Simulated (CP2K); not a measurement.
# Near-edge X-ray absorption of vinyloxirane by TDDFT

Aim: the absorption lines of gas-phase vinyloxirane (C K edge), atom by atom, and how they depend on functional, basis and the core-level correction.

Main program and level: CP2K 2026.2; linear-response TDDFT with core-valence separation, all-electron GAPW.

Most raw output is cut from this account.

### Step 1. The structure

Bond lengths: C1–C2 1.339 Å, C2–C3 1.466 Å, C3–C4 1.509 Å, C3–O5 1.437 Å, C4–O5 1.432 Å, C1–H6 1.086 Å, C1–H7 1.085 Å, C2–H8 1.088 Å, C3–H9 1.086 Å, C4–H10 1.083 Å, C4–H11 1.083 Å. Angles: C1–C2–C3 125.7°, C1–C2–H8 118.1°, C3–C2–H8 116.2°, C2–C1–H6 120.9°, C2–C1–H7 121.2°, H6–C1–H7 117.9°, C2–C3–C4 118.3°, C2–C3–O5 122.7°, C2–C3–H9 113.6°, C4–C3–O5 58.1°, C4–C3–H9 117.2°, O5–C3–H9 116.1°, C3–C4–O5 58.5°, C3–C4–H10 119.5°.

### Step 2. Relaxing the start structure

The start structure is a rough guess, built from the bonding pattern.

Input file run.inp:

```
&GLOBAL
  PROJECT mol
  RUN_TYPE GEO_OPT
  PRINT_LEVEL LOW
  PREFERRED_DIAG_LIBRARY SCALAPACK
&END GLOBAL
&MOTION
  &GEO_OPT
    OPTIMIZER BFGS
    MAX_ITER 60
    MAX_FORCE 6.0E-4
    MAX_DR 6.0E-3
    RMS_DR 3.0E-3
  &END GEO_OPT
&END MOTION
&FORCE_EVAL
  &DFT
    BASIS_SET_FILE_NAME BASIS_MOLOPT_UZH
    POTENTIAL_FILE_NAME POTENTIAL_UZH
    CHARGE 0
    &MGRID
      CUTOFF 320
      REL_CUTOFF 40
    &END MGRID
    &SCF
      EPS_SCF 1.0E-6
      MAX_SCF 60
    &END SCF
    &XC
      &XC_FUNCTIONAL PBE
      &END XC_FUNCTIONAL
    &END XC
  &END DFT
  &SUBSYS
    &CELL
      ABC 13 13 13
      PERIODIC XYZ
    &END CELL
    &TOPOLOGY
      &CENTER_COORDINATES
      &END CENTER_COORDINATES
    &END TOPOLOGY
    &COORD
      C     1.845300    0.316000    0.336600
      C     0.823900   -0.274500   -0.297400
      C    -0.508700   -0.514400    0.264200
      C    -1.674700    0.254900   -0.305500
      O    -1.215800    0.473100    1.032800
      H     1.735600    0.678800    1.354400
      H     2.804300    0.453900   -0.151100
      H     0.984000   -0.619100   -1.316900
      H    -0.684700   -1.549500    0.539800
      H    -1.492100    1.043400   -1.024700
      H    -2.617000   -0.262700   -0.432200
    &END COORD
    &KIND C
      BASIS_SET TZV2P-MOLOPT-PBE-GTH-q4
      POTENTIAL GTH-PBE-q4
    &END KIND
    &KIND O
      BASIS_SET TZV2P-MOLOPT-PBE-GTH-q6
      POTENTIAL GTH-PBE-q6
    &END KIND
    &KIND H
      BASIS_SET TZV2P-MOLOPT-PBE-GTH-q1
      POTENTIAL GTH-PBE-q1
    &END KIND
  &END SUBSYS
&END FORCE_EVAL
```

Command:

```
OMP_NUM_THREADS=2 cp2k.psmp -i run.inp -o run.out
```

It took 7.6 min on 2 threads of Arm Neoverse V2, shared host; peak memory 1.2 GiB; 13 min of CPU time.

The optimisation converged. Bond lengths (Å): C1–C2 1.337, C2–C3 1.483, C3–C4 1.484, C3–O5 1.448, C4–O5 1.445, C–H 1.089 to 1.096.

### Step 3. C K edge, PBEh(45%), aug-cc-pVDZ

One atom of each bonding pattern is excited: C1 (bonded to C and 2 H), C2 (bonded to 2 C and H), C3 (bonded to 2 C, O and H) and C4 (bonded to C, O and 2 H).

Input file run.inp:

```
&GLOBAL
  PROJECT mol
  RUN_TYPE ENERGY
  PRINT_LEVEL LOW
  PREFERRED_DIAG_LIBRARY SCALAPACK
&END GLOBAL
&FORCE_EVAL
  &DFT
    BASIS_SET_FILE_NAME EMSL_BASIS_SETS
    POTENTIAL_FILE_NAME POTENTIAL
    AUTO_BASIS RI_XAS MEDIUM
    CHARGE 0
    &MGRID
      CUTOFF 300
      REL_CUTOFF 50
      NGRIDS 5
    &END MGRID
    &QS
      METHOD GAPW
    &END QS
    &POISSON
      PERIODIC NONE
      PSOLVER WAVELET
    &END POISSON
    &SCF
      SCF_GUESS ATOMIC
      EPS_SCF 1.0E-07
      MAX_SCF 60
    &END SCF
    &XC
      &XC_FUNCTIONAL
        &HYB_GGA_XC_PBEH
          _BETA 0.45
        &END HYB_GGA_XC_PBEH
      &END XC_FUNCTIONAL
      &HF
        FRACTION 0.45
        &MEMORY
          MAX_MEMORY 4800
        &END MEMORY
      &END HF
    &END XC
    &XAS_TDP
      &DONOR_STATES
        DEFINE_EXCITED BY_INDEX
        ATOM_LIST 1 2 3 4
        STATE_TYPES 1s 1s 1s 1s
        N_SEARCH 5
        LOCALIZE
      &END DONOR_STATES
      TAMM_DANCOFF T
      N_EXCITED 30
      GRID C 150 200
      &KERNEL
        RI_REGION 3
        &XC_FUNCTIONAL
          &HYB_GGA_XC_PBEH
            _BETA 0.45
          &END HYB_GGA_XC_PBEH
        &END XC_FUNCTIONAL
        &EXACT_EXCHANGE
          FRACTION 0.45
        &END EXACT_EXCHANGE
      &END KERNEL
    &END XAS_TDP
    &LOCALIZE
    &END LOCALIZE
  &END DFT
  &SUBSYS
    &CELL
      ABC 14 14 14
      PERIODIC NONE
    &END CELL
    &TOPOLOGY
      &CENTER_COORDINATES
      &END CENTER_COORDINATES
    &END TOPOLOGY
    &COORD
      C     1.704043    0.437918    0.254035
      C     0.883776   -0.514882   -0.201510
      C    -0.550905   -0.629527    0.155981
      C    -1.558963    0.359301   -0.298975
      O    -1.097124    0.351267    1.070411
      H     1.344974    1.197624    0.948965
      H     2.749244    0.474799   -0.049875
      H     1.255850   -1.287953   -0.880160
      H    -0.914001   -1.648403    0.335310
      H    -1.218705    1.211560   -0.893560
      H    -2.598187    0.048296   -0.440621
    &END COORD
    &KIND C
      BASIS_SET aug-cc-pVDZ
      POTENTIAL ALL
    &END KIND
    &KIND O
      BASIS_SET aug-cc-pVDZ
      POTENTIAL ALL
    &END KIND
    &KIND H
      BASIS_SET aug-cc-pVDZ
      POTENTIAL ALL
    &END KIND
  &END SUBSYS
&END FORCE_EVAL
```

The job ended after 67 s (2 threads; peak memory 2 GiB).

169 basis functions. The leading line of an atom is its first one with 35 % of the strongest within 2.5 eV of its lowest line over the strength cut. The first lines with a strength over 0.0015, states within 0.01 eV together:

```
                       atom  energy (eV)  states  strength, one atom
   C1 (bonded to C and 2 H)       280.85       1              0.0510
                                  284.09       1              0.0066
                                  284.67       1              0.0087
                                  285.08       1              0.0034
                                  285.21       1              0.0039
                                  285.69       1              0.0033
                                  286.08       1              0.0039
   C2 (bonded to 2 C and H)       281.20       1              0.0514
                                  284.27       1              0.0127
                                  285.37       1              0.0015
                                  286.65       1              0.0037
                                  286.93       1              0.0092
                                  287.38       1              0.0018
                                  287.45       1              0.0015
C3 (bonded to 2 C, O and H)       284.54       1              0.0259
                                  285.55       1              0.0200
                                  286.04       1              0.0131
                                  286.39       1              0.0205
                                  286.68       1              0.0020
                                  287.87       1              0.0033
                                  288.11       1              0.0033
C4 (bonded to C, O and 2 H)       284.34       1              0.0431
                                  285.45       1              0.0020
                                  285.55       1              0.0203
                                  286.03       1              0.0169
                                  286.55       1              0.0031
                                  287.09       1              0.0044
                                  287.22       1              0.0043
```

On this uncorrected scale the thresholds (GW2X ionisation energy less its shift, from the run below) lie at C1 285.9, C2 286.3, C3 287.7 and C4 287.5 eV; lines above them are discretised continuum.

Broadened with Gaussians of full width 0.5 eV, alike atoms added (oscillator strength per eV; rows of zeros left out):

```
E (eV)    sum     C1     C2     C3
280.25  0.002  0.002  0.000  0.000
280.50  0.026  0.025  0.000  0.000
280.75  0.096  0.086  0.010  0.000
281.00  0.135  0.074  0.061  0.000
281.25  0.110  0.016  0.094  0.000
281.50  0.037  0.001  0.037  0.000
281.75  0.004  0.000  0.004  0.000
283.75  0.006  0.004  0.001  0.000
284.00  0.047  0.012  0.011  0.002
284.25  0.129  0.012  0.024  0.020
284.50  0.136  0.014  0.013  0.048
284.75  0.062  0.018  0.002  0.030
285.00  0.026  0.015  0.002  0.006
285.25  0.050  0.013  0.006  0.015
285.50  0.094  0.008  0.006  0.038
285.75  0.086  0.010  0.003  0.034
286.00  0.090  0.015  0.003  0.035
286.25  0.089  0.016  0.005  0.047
286.50  0.073  0.014  0.011  0.039
286.75  0.066  0.024  0.020  0.015
287.00  0.060  0.022  0.020  0.004
287.25  0.049  0.015  0.011  0.003
287.50  0.060  0.020  0.012  0.005
287.75  0.064  0.021  0.013  0.009
288.00  0.062  0.012  0.011  0.014
288.25  0.089  0.006  0.018  0.022
288.50  0.084  0.003  0.021  0.027
288.75  0.046  0.001  0.015  0.019
289.00  0.049  0.002  0.006  0.032
289.25  0.052  0.003  0.002  0.035
289.50  0.043  0.004  0.007  0.022
289.75  0.038  0.004  0.011  0.015
290.00  0.028  0.004  0.006  0.014
290.25  0.028  0.003  0.006  0.014
290.50  0.030  0.002  0.013  0.008
290.75  0.040  0.005  0.011  0.015
```

### Step 4. GW2X correction, C K edge

Changed: GW2X switched on. The orbitals of the earlier run with this functional and basis are copied in, so most of the SCF is skipped.

Edit run.inp of step 3 so:

```diff
@@ -25,3 +25,3 @@
     &SCF
-      SCF_GUESS ATOMIC
+      SCF_GUESS RESTART
       EPS_SCF 1.0E-07
@@ -64,2 +64,4 @@
       &END KERNEL
+      &GW2X
+      &END GW2X
     &END XAS_TDP
```

Elapsed: 28 s, on 2 threads; peak memory 2 GiB.

The closing ENERGY line (-229.768 Ha) differs from the SCF total energy (-230.964 Ha); it is printed after the GW2X step and isn't used here.

Against PBEh(45%) in aug-cc-pVDZ, the leading lines move by +6.14 eV (C1, to 286.99), +6.02 eV (C2, to 287.22), +6.06 eV (C3, to 290.60) and +6.22 eV (C4, to 290.56).

```
atom  GW2X shift (eV)  core ionisation energy (eV)  leading line (eV)  term value (eV)
  C1             6.14                       292.05             286.99             5.06
  C2             6.02                       292.29             287.22             5.07
  C3             6.06                       293.73             290.60             3.13
  C4             6.22                       293.67             290.56             3.11
```

### Step 5. Another functional, C K edge

Changed: functional from PBEh(45%) to PBE.

Edit run.inp of step 3 so:

```diff
@@ -31,12 +31,5 @@
       &XC_FUNCTIONAL
-        &HYB_GGA_XC_PBEH
-          _BETA 0.45
-        &END HYB_GGA_XC_PBEH
+        &PBE
+        &END PBE
       &END XC_FUNCTIONAL
-      &HF
-        FRACTION 0.45
-        &MEMORY
-          MAX_MEMORY 4800
-        &END MEMORY
-      &END HF
     &END XC
@@ -56,9 +49,5 @@
         &XC_FUNCTIONAL
-          &HYB_GGA_XC_PBEH
-            _BETA 0.45
-          &END HYB_GGA_XC_PBEH
+          &PBE
+          &END PBE
         &END XC_FUNCTIONAL
-        &EXACT_EXCHANGE
-          FRACTION 0.45
-        &END EXACT_EXCHANGE
       &END KERNEL
```

The job ended after 49 s (2 threads; peak memory 1.4 GiB).

Against PBEh(45%) in aug-cc-pVDZ, the leading lines move by -12.60 eV (C1, to 268.25), -12.60 eV (C2, to 268.60) and -14.65 eV (C4, to 269.69); the strength of C1's goes from 0.0510 to 0.0253. For C3 the rule picks another line of the list in the two runs, so no shift is given. The next line of C1 over the strength cut lies 1.93 eV higher, against 3.24.

### Step 6. Another basis, C K edge

Changed: basis from aug-cc-pVDZ to 6-311G**.

Edit run.inp of step 3 so:

```diff
@@ -91,3 +91,3 @@
     &KIND C
-      BASIS_SET aug-cc-pVDZ
+      BASIS_SET 6-311G**
       POTENTIAL ALL
@@ -95,3 +95,3 @@
     &KIND O
-      BASIS_SET aug-cc-pVDZ
+      BASIS_SET 6-311G**
       POTENTIAL ALL
@@ -99,3 +99,3 @@
     &KIND H
-      BASIS_SET aug-cc-pVDZ
+      BASIS_SET 6-311G**
       POTENTIAL ALL
```

Run time: 41 s. Hardware: 2 threads; peak memory 1.6 GiB.

Against PBEh(45%) in aug-cc-pVDZ, the leading lines move by -0.33 eV (C1, to 280.52), -0.27 eV (C2, to 280.93), -0.21 eV (C3, to 284.33) and -0.20 eV (C4, to 284.14); the strength of C1's goes from 0.0510 to 0.0530. The next line of C1 over the strength cut lies 4.03 eV higher, against 3.24.

```
                       atom  energy (eV)  states  strength, one atom
   C1 (bonded to C and 2 H)       280.52       1              0.0530
                                  284.55       1              0.0171
                                  285.22       1              0.0212
                                  286.38       1              0.0079
   C2 (bonded to 2 C and H)       280.93       1              0.0530
                                  284.59       1              0.0236
                                  286.25       1              0.0033
                                  286.53       1              0.0025
C3 (bonded to 2 C, O and H)       284.33       1              0.0277
                                  285.63       1              0.0321
                                  286.33       1              0.0250
                                  287.01       1              0.0212
C4 (bonded to C, O and 2 H)       284.14       1              0.0464
                                  285.72       1              0.0224
                                  285.88       1              0.0177
                                  286.41       1              0.0336
```

### Step 7. Full TDDFT, C K edge

Changed: the Tamm–Dancoff approximation dropped. The orbitals of the earlier run with this functional and basis are copied in, so most of the SCF is skipped.

Edit run.inp of step 3 so:

```diff
@@ -25,3 +25,3 @@
     &SCF
-      SCF_GUESS ATOMIC
+      SCF_GUESS RESTART
       EPS_SCF 1.0E-07
@@ -50,3 +50,3 @@
       &END DONOR_STATES
-      TAMM_DANCOFF T
+      TAMM_DANCOFF F
       N_EXCITED 30
```

It took 26 s on 2 threads; peak memory 1.9 GiB; 45 s of CPU time.

Against PBEh(45%) in aug-cc-pVDZ, the leading lines stay where they were.

### Step 8. Scalar relativity, C K edge

Changed: relativity from none to ZORA.

Edit run.inp of step 3 so:

```diff
@@ -29,2 +29,7 @@
     &END SCF
+    &RELATIVISTIC
+      METHOD ZORA
+      ZORA_TYPE MP
+      TRANSFORMATION ATOM
+    &END RELATIVISTIC
     &XC
```

It took 67 s on 2 threads; peak memory 2 GiB.

Against PBEh(45%) in aug-cc-pVDZ, the leading lines move by +0.29 eV (C1, to 281.14), +0.28 eV (C2, to 281.48), +0.29 eV (C3, to 284.83) and +0.30 eV (C4, to 284.64).

### Step 9. The C K edge level by level

```
           level  exact exchange (%)  C1 (eV)  C2 (eV)  C3 (eV)  C4 (eV)
             PBE                   0   268.25   268.60  272.33*   269.69
       PBEh(45%)                  45   280.85   281.20   284.54   284.34
PBEh(45%) + GW2X                  45   286.99   287.22   290.60   290.56
```

Leading lines; a star marks one with a weaker line over the strength cut below it.

### Step 10. Results

- C 1s ionisation energy, PBEh(45%) + GW2X: C1 292.05, C2 292.29, C3 293.73 and C4 293.67 eV
- C K edge, leading lines, PBEh(45%) + GW2X: C1 286.99 eV, C2 287.22 eV, C3 290.60 eV and C4 290.56 eV

In words: ZORA raises the C K line by 0.29 eV in this basis. At the C K edge the leading line of C1 moves from 268.2 eV (PBE) to 280.9 eV (PBEh(45%)); with GW2X it lies at 287.0 eV (PBEh(45%)). At PBEh(45%) + GW2X the leading lines run from C1 (bonded to C and 2 H) to C3 (bonded to 2 C, O and H) over 3.61 eV. Lines are vertical, at one geometry, with no vibrational structure. GW2X ionisation energies and lines can be off by 1 to 2 eV either way, and a good line position may hide errors that cancel. These values hold no scalar relativity, about 0.1 eV for C 1s. Rydberg lines, and the discretised continuum above threshold, depend on the basis and the box.

[Logs are printed without paths, hosts, clocks, repeated set-up lines and the standing remarks that a program may print on its own settings, such as how far it seeks lower states.]

[Hosts, paths, dates, database ids (printed as entryN), source tags and the programs' standing remarks are cut or masked in the printed files.]
